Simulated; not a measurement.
```cif
data_sc2cu
_symmetry_space_group_name_H-M 'Fm-3m'
_symmetry_Int_Tables_number 225
_cell_length_a 6.3016
_cell_length_b 6.3016
_cell_length_c 6.3016
_cell_angle_alpha 90.000
_cell_angle_beta 90.000
_cell_angle_gamma 90.000
_cell_volume 250.24
loop_
_atom_site_label
_atom_site_type_symbol
_atom_site_symmetry_multiplicity
_atom_site_Wyckoff_symbol
_atom_site_fract_x
_atom_site_fract_y
_atom_site_fract_z
_atom_site_occupancy
Sc1 Sc 8 c 0.25000 0.75000 0.75000 1
Cu1 Cu 4 a 0.00000 0.00000 0.00000 1
_calc_subject 'Lattice dynamics of Sc2Cu (built on the sites of a database entry of Al2Au)'
_calc_method 'DFT PBEsol, scalar-relativistic, plane waves, PAW'
_calc_program 'unnamed code'
_calc_settings_of_one_run 'cutoff 420 eV, 10×10×10 k-mesh, 2×2×2 q-mesh, Methfessel-Paxton occupations, smearing width 0.15 eV'
_calc_cost '5 runs, 43 s in all on 8 threads of Arm Neoverse V2, shared host (the runs of this entry)'
_calc_notes 'The structure was built from a prototype and need not be the compound’s stable phase. The program’s warnings: vibrations at or below zero. With no gap, or one that is small against the smearing, the frequencies hang on the k mesh and the smearing, most of all near Kohn anomalies. The phonon runs are without spin polarisation, although the cell has an odd electron count. The starting cell was built on a prototype and not taken from a measurement, so the phase need not exist. The q mesh stands for a supercell only 8.9 Å across, so branches between the solved wavevectors are rough. These are harmonic frequencies at zero temperature: anharmonic shifts, linewidths and thermal expansion are left out.'
_calc_space_group_after_relaxation_within_0p01_a 'Fm-3m'
_calc_volume_per_atom '20.9 Å³'
_calc_electronic_character 'no gap on this mesh'
_calc_highest_optical_mode_at_the_zone_centre_no_lo_to_term '226 cm⁻¹'
_calc_lowest_optical_zone_centre_mode '180 cm⁻¹'
_calc_lowest_mode_on_the_q_mesh_acoustic_modes_at_gamma_apart '-58.6 cm⁻¹'
_calc_highest_frequency_on_the_path_or_at_a_solved_wavevector '226 cm⁻¹'
_calc_imaginary_modes_on_the_2x2x2_q_mesh 'yes'
```

[Logs are printed without paths, hosts, clocks, repeated set-up lines and the standing remarks that a program may print on its own settings, such as how far it seeks lower states.]

[Hosts, paths, dates, database ids (printed as entryN), source tags and the programs' standing remarks are cut or masked in the printed files.]
